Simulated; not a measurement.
# Zn chain started as a dimerised line: one chain at several levels of theory, part 2 of 4

How many channels does the Zn chain started as a dimerised line carry, and how sure is the answer?

DFT PBE, plane waves, PAW; relaxation of a chain's period (the session's first sound run).

So far. Step 2 (The relaxed wire, level PBE, cutoff 420 eV): The cell's length comes to 5.137 Å with no moment. The two atoms stand evenly on a line, so the true period is half of it.

### Step 3. Bands of the perfect wire, level PBE, cutoff 420 eV

This step: DFT PBE, plane waves, PAW; channels and complex bands of a perfect chain.

At the relaxed period the Bloch states of the perfect chain are found at each energy: those that move forward count the open channels, and those that decay describe how a disturbance dies away inside the wire itself. An energy step of 0.035 eV is under the 0.039 eV that the program asks for its thermal average at 300 K.

input.yaml reads:

```yaml
crystal:
  lattice:
    - [7.5, 0.0, 0.0]
    - [0.0, 7.5, 0.0]
    - [0.0, 0.0, 5.1367259531]
  atoms:
    - { symbol: Zn, position: [0.5, 0.5, 0.974998815] }
    - { symbol: Zn, position: [0.5, 0.5, 0.475001185] }
kpoints:
  mp_grid: { grid: [1, 1, 16] }
  band_path: { path: ["Γ", Z], npoints: 60 }
scf:
  occupations: { method: fermi_dirac, width: 0.05 }
hamiltonian:
  xc: pbe
output:
  transmission:
    e_range: [-2, 2]
    de: 0.035
    kmesh: [1, 1]
    reduced_basis: true
    leads: [[0, 0]]
  dos: { projected: true, e_range: [-6, 4] }
  write_potential: true
  write_density: true
  volumetric_format: npy
  elf: true
```

The run is started by

```console
$ dft run input.yaml --threads 4 --pin off --max-ram 8192MiB --backend cpu --events-out ev --progress --plain --runs-dir out
```

Numbers of over 12 decimals in the logs are rounded to 6 here.

The log of the run:

```text
Warning: the atoms were moved onto the symmetric positions of the space group found under crystal.symmetry.tolerance 1.0e-5 (fractional; no operation is sought that the atoms, as they stand in a round, miss by more than twice it, and no atom is moved by as much as it), and the run uses the moved positions. Before a round's move an operation carried an atom to 1.22e-5 Å from where it should land, the largest such dist [...]
[...]
Crystal: 2 atoms, lattice volume = 288.941 Å³
Basis set: ecut = 420 eV, 5689 PW (Γ)
Bands: 16, of which v1, the nominal top of the filled ones, is band 12 counted from 1 (11 counted from 0)
Symmetry: 32 space group operations
[...]
k-points: 9 of 16
[...]
SCF iter   1: F=—  HF=-6636.163002 eV  |F-HF|=—  |Δ(HF+E_count)|=         —  Δρ=3.10e-3  dr2=4.70e-2  ethr=1.77e-3  ⟨swp⟩=6.0  Hψ=715  notcnv=0
[...]
SCF iter   7: F=-6636.151111 eV  HF=-6636.151111 eV  |F-HF|=1.61e-10  |Δ(HF+E_count)|=   1.12e-8  Δρ=6.03e-7  dr2=1.35e-9  ethr=4.17e-10  ⟨swp⟩=4.2  Hψ=463  notcnv=0
SCF 1 converged in 7 iterations: F = -6636.151111 eV  dr2 = 1.35e-9
[...]
NSCF: frozen V_eff on 61 k-points
transmission: 7 of 42 steps passed
transmission: 14 of 42 steps passed
[...]
transmission: 42 of 42 steps passed
WARN: The output density's exchange-correlation potential varies sharply where the density is thin. Do not read a vacuum level from v_tot or v_xc, or from such a field of the output density. On a cell that repeats whose density bears no net charge and no dipole along the vacuum's axis use v_es (v_loc + v_h of the components); under efield.dipole_correction with no amplitude use v_es + v_field, which holds any externa [...]
Second SCF, for the conductance: iteration 1, dr2 8.679e-4 eV
Second SCF, for the conductance: iteration 2, dr2 2.202e-4 eV
Second SCF, for the conductance: iteration 3, dr2 3.592e-5 eV
Second SCF, for the conductance: iteration 4, dr2 1.879e-6 eV
Second SCF, for the conductance: iteration 5, dr2 3.962e-8 eV
transmission: 7 of 42 steps passed
transmission: 14 of 42 steps passed
[...]
transmission: 42 of 42 steps passed
SCF converged after 7 iterations
Free energy (F): -6636.151111 eV
[...]
Internal energy: -6636.138141 eV  (E = F + TS)
E sigma→0 (E₀):  -6636.144626 eV
Entropy (-TS):   -0.012970 eV (-6.485 meV/atom)
Fermi energy:    -0.930056 eV
[...]
--- Band table (eV; the first three rows and the last of 9) ---
  k-point 0: bands = [... 8 lower, -8.3238, -8.1817, -6.3564, -0.9623, -0.7992, -0.7992, -0.2972, 0.8660]
  k-point 1: bands = [... 8 lower, -8.3300, -8.1901, -6.3388, -1.4372, -0.7736, -0.7736, 0.2239, 0.8878]
  k-point 2: bands = [... 8 lower, -8.3484, -8.2153, -6.2857, -2.0933, -0.6971, -0.6971, 0.9530, 1.0183]
  k-point 8: bands = [... 8 lower, -8.6271, -8.6271, -5.1005, -5.1005, 0.7692, 0.7692, 0.7692, 0.7692]
--- Transmission ---
  basis      : 497 plane waves across, 7 finite elements along
  points     : 1, standing for a mesh of 1 x 1
  filling    : by a second SCF (5 iterations) under fermi_dirac of width 0.025852 eV on a mesh of 1 x 1 x 73, whose Fermi level is -0.882992 eV
  energies   : 115 from -2.000000 to 1.990000 eV about the Fermi level, 0.035000 eV apart; the leads are filled to 0.000000 eV, and channels, transmission and decay are at -0.005000 eV
  crystal 0  : Zn2, at the sites [0, 0], period 5.1367 Å: whole cells are its period
    offset         : up to 0.0000 Å between an atom of the period and one for which it stands
    filled         : 0.0 meV under the level at which it is neutral
    channels       : 0.000000e0 a spin
    conductance    : 2.8908e13 S/m² at 300 K; may be off by some 0.3 % by where its bands' edges are placed, 0.1 % from the distance to neutral
    slowest decay  : 0.0150 /Å at (0.0000, 0.0000)
```

Wall time 29 s (4 threads of Intel Xeon 6975P-C (Granite Rapids), shared host); peak memory 0.68 GiB.

Reading the cycles: dr2 is the Hartree energy of the density residual (eV), the measure of convergence; HF is the Harris–Foulkes estimate of the energy, which meets the free energy F at convergence.

Numbers from this step:

```
energy at zero smearing                                         : -6636.1446 eV
channels at the energy nearest the Fermi level, one spin        : 0
conductance of the lead as this run defines it                  : 0.2099 G₀
slowest decay in the lead at the energy nearest the Fermi level : 0.015 Å⁻¹
band gap                                                        : 0.1632 eV
```

Table of open channels of the lead, one spin by energy, zero at the Fermi level:

| energy (eV) | open channels of the lead, one spin |
| --- | --- |
| -2.00 | 1 |
| -1.90 | 1 |
| -1.79 | 1 |
| -1.69 | 1 |
| -1.58 | 1 |
| -1.48 | 1 |
| -1.37 | 1 |
| -1.23 | 1 |
| -1.12 | 1 |
| -1.02 | 1 |
| -0.92 | 1 |
| -0.81 | 1 |
| -0.70 | 1 |
| -0.60 | 1 |
| -0.49 | 1 |
| -0.39 | 1 |
| -0.28 | 1 |
| -0.18 | 1 |
| -0.07 | 1 |
| -0.01 | 0 |
| 0.07 | 0 |
| 0.17 | 2 |
| 0.28 | 2 |
| 0.38 | 2 |
| 0.48 | 2 |
| 0.59 | 2 |
| 0.69 | 3 |
| 0.80 | 3 |
| 0.91 | 3 |
| 1.01 | 3 |
| 1.11 | 3 |
| 1.22 | 3 |
| 1.36 | 3 |
| 1.47 | 3 |
| 1.57 | 3 |
| 1.68 | 3 |
| 1.78 | 4 |
| 1.89 | 4 |
| 1.99 | 4 |

The slowest values at each energy, most degenerate partners merged, listed up to 1.5 1/Å. Table of Im kz of the slowest decaying states by energy, zero at the Fermi level:

| energy (eV) | decay 1 (Å⁻¹) | decay 2 (Å⁻¹) | decay 3 (Å⁻¹) | decay 4 (Å⁻¹) |
| --- | --- | --- | --- | --- |
| -2.0000 | 0.661 | 1.01 | 1.17 | 1.30 |
| -1.7550 | 0.626 | 0.977 | 1.14 | 1.28 |
| -1.5100 | 0.587 | 0.942 | 1.12 | 1.26 |
| -1.2650 | 0.544 | 0.906 | 1.09 | 1.24 |
| -0.9850 | 0.489 | 0.862 | 1.05 | 1.21 |
| -0.7400 | 0.433 | 0.823 | 1.02 | 1.19 |
| -0.4950 | 0.366 | 0.781 | 0.985 | 1.17 |
| -0.2500 | 0.283 | 0.737 | 0.951 | 1.14 |
| -0.0050 | 0.0150 | 0.159 | 0.690 | 0.916 |
| 0.2400 | 0.0327 | 0.640 | 0.879 | 1.09 |
| 0.4850 | 0.0263 | 0.586 | 0.841 | 1.07 |
| 0.7650 | 0.517 | 0.795 | 1.03 | 1.08 |
| 1.0100 | 0.449 | 0.753 | 1.00 | 1.05 |
| 1.2550 | 0.368 | 0.708 | 0.975 | 1.01 |
| 1.5000 | 0.264 | 0.660 | 0.944 | 0.981 |
| 1.7450 | 0.0601 | 0.609 | 0.911 | 0.946 |

The electronic bands at the labelled points (eV, zero at the Fermi level; v1 is the highest filled band, c1 the lowest empty one):

| point | v4 | v3 | v2 | v1 | c1 | c2 | c3 | c4 |
| --- | --- | --- | --- | --- | --- | --- | --- | --- |
| Γ | -7.39 | -7.25 | -5.43 | -0.03 | 0.13 | 0.13 | 0.63 | 1.80 |
| halfway | -7.49 | -7.38 | -5.14 | -2.37 | 0.54 | 0.54 | 2.14 | 3.50 |
| Z | -7.70 | -7.70 | -4.17 | -4.17 | 1.70 | 1.70 | 1.70 | 1.70 |

ELF in the ca plane at fractional y = 0.500, with atoms of Zn within 0.2 Å of it. It is the smooth field of the valence electrons, not physical close to the nuclei.

Ten even steps from '0' (0.00) to '9' (0.53), each cell a mean:
```
00000000000000
00000000000000
00000000000000
11111111111111
22333222233322
45565444556544
45787544578754
34796433479643
13695201369520
01695100169510
02695100269510
24796422479642
45797444579744
45676544567654
34444333444433
11111111111111
00000000000000
00000000000000
00000000000000
00000000000000
```
Columns run along c (5.1 Å), rows up along a (7.5 Å). Atoms in or near the plane, at fractional coordinates: Zn at (0.97, 0.50), Zn at (0.48, 0.50).

Valence density in the ca plane at fractional y = 0.500, with atoms of Zn within 0.2 Å of it. It is the smooth field of the valence electrons, not physical close to the nuclei.

Ten steps, logarithmic in the rise over the least value, from '0' (0 e/Å³) to '9' (28 e/Å³), each cell a mean:
```
00000000000000
00000000000000
00000000000000
00000000000000
00000000000000
00000000000000
00000000000000
21101122110112
63111366311136
95212699521269
84212588421258
32111243211124
11000111100011
00000000000000
00000000000000
00000000000000
00000000000000
00000000000000
00000000000000
00000000000000
```
Columns run along c (5.1 Å), rows up along a (7.5 Å). Atoms in or near the plane, at fractional coordinates: Zn at (0.97, 0.50), Zn at (0.48, 0.50).

Electrostatic potential energy in the ca plane at fractional y = 0.500, with atoms of Zn within 0.2 Å of it. With pseudopotentials it is smooth inside the atoms' cores, unlike the true potential.

Ten even steps from '_' (-42 eV) to '@' (2 eV), each cell a mean:
```
@@@@@@@@@@@@@@@@@@@@@@@@@@@@
@@@@@@@@@@@@@@@@@@@@@@@@@@@@
@@@@@@@@@@@@@@@@@@@@@@@@@@@@
@@@@@@@@@@@@@@@@@@@@@@@@@@@@
@@@@@@@@@@@@@@@@@@@@@@@@@@@@
@@@@@@@@@@@@@@@@@@@@@@@@@@@@
%%@@@@@@@@@@%%%%@@@@@@@@@@%%
++##@@@@@@##++++##@@@@@@##++
..==%%@@##--....==%%@@##--..
__::##%%**..____::##%%**..__
__::##@@**::____::##@@**::__
--**%%@@%%++----**%%@@%%++--
%%%%@@@@@@%%##%%%%@@@@@@%%##
@@@@@@@@@@@@@@@@@@@@@@@@@@@@
@@@@@@@@@@@@@@@@@@@@@@@@@@@@
@@@@@@@@@@@@@@@@@@@@@@@@@@@@
@@@@@@@@@@@@@@@@@@@@@@@@@@@@
@@@@@@@@@@@@@@@@@@@@@@@@@@@@
@@@@@@@@@@@@@@@@@@@@@@@@@@@@
@@@@@@@@@@@@@@@@@@@@@@@@@@@@
```
Columns run along c (5.1 Å; values clipped at the 3rd and 97th percentile), rows up along a (7.5 Å). Atoms in or near the plane, at fractional coordinates: Zn at (0.97, 0.50), Zn at (0.48, 0.50).

By hand: the program gives 2.8908 × 10^13 S/m² over the cell's cross-section of 56.25 Å² = 5.625 × 10^-19 m², so one cell conducts 1.626 × 10^-5 S. Divided by G0 = 2e²/h = 7.748 × 10^-5 S this is 0.210 G0, a resistance of 61.5 kΩ.

At the computed energy nearest the Fermi level there are 0 channels a spin, and the thermal average gives 0.210 G₀; the gap is 0.16 eV.

### Step 4. Relaxation of atoms and period, cutoff 500 eV

This step: DFT r2SCAN, plane waves, PAW; relaxation of a chain's period.

The relaxation is repeated under another functional. r2SCAN also reads the kinetic-energy density; it often gives larger moments and wider gaps than PBE, at a higher cost. Against the first PBE run of this kind, the cutoff is 500 eV against 420.

input.yaml reads:

```yaml
crystal:
  lattice:
    - [7.5, 0.0, 0.0]
    - [0.0, 7.5, 0.0]
    - [0.0, 0.0, 4.636]
  atoms:
    - { symbol: Zn, position: [0.5, 0.5, 0.0], spin: 0.5 }
    - { symbol: Zn, position: [0.5, 0.5, 0.45], spin: 0.5 }
magnetization:
  spin_polarized: true
kpoints:
  mp_grid: { grid: [1, 1, 18] }
scf:
  occupations: { method: fermi_dirac, width: 0.05 }
hamiltonian:
  xc: r2scan
relax:
  cell: { fix: [a, b, alpha, beta, gamma] }
  max_steps: 60
```

The log of the run:

```text
[...]
Crystal: 2 atoms, lattice volume = 260.775 Å³
Basis set: ecut = 500 eV, 6617 PW (Γ), exchange–correlation on 240×240×144 points (64 copies of the dense FFT grid, shifted against one another)
Bands: 17, of which v1, the nominal top of the filled ones, is band 12 counted from 1 (11 counted from 0)
Symmetry: 16 space group operations
[...]
0.000000      -0.086432       0.000000
        0.000000       0.000000       0.007231
  P = ⅓ Tr σ = -0.0552 GPa (-0.552 kbar)
--- Relaxed structure (5 steps of the walk, 5 accepted, 1 SCFs on fresh bases) ---
[...]
cell:  # Å, volume = 281.7503 Å³
    - [7.5, 0.0, 0.0]
    - [0.0, 7.5, 0.0]
    - [0.0, 0.0, 5.008894]
  atoms:
    - { symbol: Zn, position: [0.5, 0.5, -0.024985] }
    - { symbol: Zn, position: [0.5, 0.5, 0.474985] }
[key lines of the parts left out:]
SCF converged after 13 iterations
Magnetization: -0.0000 μB (12.0000 up, 12.0000 down)
Free energy (F): -6648.917050 eV
Fermi energy:    -0.907705 eV
```

Elapsed: 47 s, on 4 threads; peak memory 1.2 GiB; 2.5 min of CPU time.

The steps of the relaxation:

| step | energy less that of the first step (eV) | largest force component (eV/Å) | pressure (GPa) | volume (Å³) |
| --- | --- | --- | --- | --- |
| 1 | 0.0000 | 3.9254 | 1.38 | 260.78 |
| 2 | -0.4417 | 1.2611 | 0.73 | 265.41 |
| 3 | -0.5648 | 0.3488 | 0.29 | 272.88 |
| 4 | -0.5969 | 0.0111 | -0.06 | 281.82 |
| 5 | -0.5969 | 0.0012 | -0.06 | 281.75 |
| 6* | -0.5982 | 0.0012 | -0.06 | 281.75 |

Relaxation steps marked * repeat the geometry before them on a plane-wave basis chosen anew for their cell, so energy and pressure can jump there.

Forces are held to the 16 operations that the run works with; a distortion that breaks them can't arise in this run.

| cell as run | before | after | change |
| --- | --- | --- | --- |
| c (Å) | 4.636 | 5.009 | +8.0 % |

The atoms that moved most (Å, along periodic axes as changes of fractional coordinates times the final cell, across vacuum about the mean position):

| atom | dx | dy | dz | length |
| --- | --- | --- | --- | --- |
| Zn1 | 0.000 | 0.000 | -0.125 | 0.125 |
| Zn2 | 0.000 | 0.000 | 0.125 | 0.125 |

The relaxed structure:

```xyz
2
Lattice="7.5000 0.0000 0.0000 0.0000 7.5000 0.0000 0.0000 0.0000 5.0089" Properties=species:S:1:pos:R:3
Zn    3.7500    3.7500   -0.1251
Zn    3.7500    3.7500    2.3792
```

The cell's length comes to 5.009 Å, -2.5 % against the first run, with no moment. The two atoms stand evenly on a line, so the true period is half of it.

### Step 5. The perfect wire, level r2SCAN, cutoff 500 eV

This step: DFT r2SCAN, plane waves, PAW; channels and complex bands of a perfect chain.

The channels are counted again under r2SCAN, at the period that it gave. Its window is narrower, to save time.

input.yaml reads:

```yaml
crystal:
  lattice:
    - [7.5, 0.0, 0.0]
    - [0.0, 7.5, 0.0]
    - [0.0, 0.0, 5.0088938643]
  atoms:
    - { symbol: Zn, position: [0.5, 0.5, 0.975014843] }
    - { symbol: Zn, position: [0.5, 0.5, 0.474985157] }
kpoints:
  mp_grid: { grid: [1, 1, 16] }
  band_path: { path: ["Γ", Z], npoints: 60 }
scf:
  occupations: { method: fermi_dirac, width: 0.05 }
hamiltonian:
  xc: r2scan
output:
  transmission:
    e_range: [-0.7, 0.7]
    de: 0.035
    kmesh: [1, 1]
    reduced_basis: true
    leads: [[0, 0]]
  dos: { projected: true, e_range: [-6, 4] }
```

The log of the run:

```text
[...]
Crystal: 2 atoms, lattice volume = 281.750 Å³
Basis set: ecut = 500 eV, 7187 PW (Γ), exchange–correlation on 240×240×160 points (64 copies of the dense FFT grid, shifted against one another)
Bands: 16, of which v1, the nominal top of the filled ones, is band 12 counted from 1 (11 counted from 0)
Symmetry: 16 space group operations
[...]
k-points: 9 of 16
[...]
k-point 8: bands = [... 8 lower, -8.8710, -8.8710, -5.2513, -5.2507, 1.0406, 1.0406, 1.0410, 1.0410]
--- Transmission ---
  basis      : 593 plane waves across, 7 finite elements along
  points     : 1, standing for a mesh of 1 x 1
[...]
crystal 0  : Zn2, at the sites [0, 0], period 5.0089 Å: whole cells are its period
[...]
filled         : 0.0 meV over the level at which it is neutral
    channels       : 0.000000e0 a spin
[...]
slowest decay  : 0.0359 /Å at (0.0000, 0.0000)
[key lines of the parts left out:]
SCF converged after 7 iterations
Free energy (F): -6648.917074 eV
Fermi energy:    -0.905561 eV
```

It took 44 s on 4 threads; peak memory 1.1 GiB; 2.4 min of CPU time.

At the computed energy nearest the Fermi level there are 0 channels a spin, and the thermal average gives 0.0203 G₀; the gap is 0.27 eV.

### Step 6. The relaxed wire

This step: DFT PBEsol, plane waves, PAW; relaxation of a chain's period.

The relaxation is repeated under another functional. PBEsol weakens PBE's gradient terms and usually lands between LDA and PBE.

input.yaml reads:

```yaml
crystal:
  lattice:
    - [7.5, 0.0, 0.0]
    - [0.0, 7.5, 0.0]
    - [0.0, 0.0, 4.636]
  atoms:
    - { symbol: Zn, position: [0.5, 0.5, 0.0], spin: 0.5 }
    - { symbol: Zn, position: [0.5, 0.5, 0.45], spin: 0.5 }
magnetization:
  spin_polarized: true
kpoints:
  mp_grid: { grid: [1, 1, 18] }
scf:
  occupations: { method: fermi_dirac, width: 0.05 }
hamiltonian:
  xc: pbesol
relax:
  cell: { fix: [a, b, alpha, beta, gamma] }
  max_steps: 60
```

The log of the run:

```text
[...]
Crystal: 2 atoms, lattice volume = 260.775 Å³
Basis set: ecut = 420 eV, 5111 PW (Γ), exchange–correlation on 108×108×64 points (8 copies of the dense FFT grid, shifted against one another)
Bands: 17, of which v1, the nominal top of the filled ones, is band 12 counted from 1 (11 counted from 0)
Symmetry: 16 space group operations
[...]
0.000000      -0.073297       0.000000
        0.000000       0.000000       0.016770
  P = ⅓ Tr σ = -0.0433 GPa (-0.433 kbar)
--- Relaxed structure (5 steps of the walk, 5 accepted, 1 SCFs on fresh bases) ---
[...]
cell:  # Å, volume = 281.0348 Å³
    - [7.5, 0.0, 0.0]
    - [0.0, 7.5, 0.0]
    - [0.0, 0.0, 4.996174]
  atoms:
    - { symbol: Zn, position: [0.5, 0.5, -0.025002] }
    - { symbol: Zn, position: [0.5, 0.5, 0.475002] }
[key lines of the parts left out:]
SCF converged after 18 iterations
Magnetization: -0.0000 μB (12.0000 up, 12.0000 down)
Free energy (F): -6559.237970 eV
Fermi energy:    -0.974896 eV
```

It took 15 s on 4 threads; peak memory 0.61 GiB; 48 s of CPU time.

Relaxation path:

| step | energy less that of the first step (eV) | largest force component (eV/Å) | pressure (GPa) | volume (Å³) |
| --- | --- | --- | --- | --- |
| 1 | 0.0000 | 3.8247 | 1.29 | 260.78 |
| 2 | -0.4109 | 1.2358 | 0.65 | 264.59 |
| 3 | -0.5259 | 0.5406 | 0.22 | 273.76 |
| 4 | -0.5557 | 0.0096 | -0.02 | 280.22 |
| 5 | -0.5559 | 0.0002 | -0.05 | 281.03 |
| 6* | -0.5570 | 0.0002 | -0.04 | 281.03 |

Relaxation steps marked * repeat the geometry before them on a plane-wave basis chosen anew for their cell, so energy and pressure can jump there.

The run keeps the 16 symmetry operations that it works with, so distortions that break them were not tested.

| cell as run | before | after | change |
| --- | --- | --- | --- |
| c (Å) | 4.636 | 4.996 | +7.8 % |

The atoms that moved most (Å, along periodic axes as changes of fractional coordinates times the final cell, across vacuum about the mean position):

| atom | dx | dy | dz | length |
| --- | --- | --- | --- | --- |
| Zn1 | 0.000 | 0.000 | -0.125 | 0.125 |
| Zn2 | 0.000 | 0.000 | 0.125 | 0.125 |

Final coordinates:

```
Zn
1.0
     7.50000    0.00000    0.00000
     0.00000    7.50000    0.00000
     0.00000    0.00000    4.99617
Zn
2
Direct
  0.50000 0.50000 0.97500
  0.50000 0.50000 0.47500
```

The cell's length comes to 4.996 Å, -2.7 % against the first run, with no moment. The two atoms stand evenly on a line, so the true period is half of it.

(Continued in part 3 of 4.)

[Logs are printed without paths, hosts, clocks, repeated set-up lines and the standing remarks that a program may print on its own settings, such as how far it seeks lower states.]

[Hosts, paths, dates, database ids (printed as entryN), source tags and the programs' standing remarks are cut or masked in the printed files.]
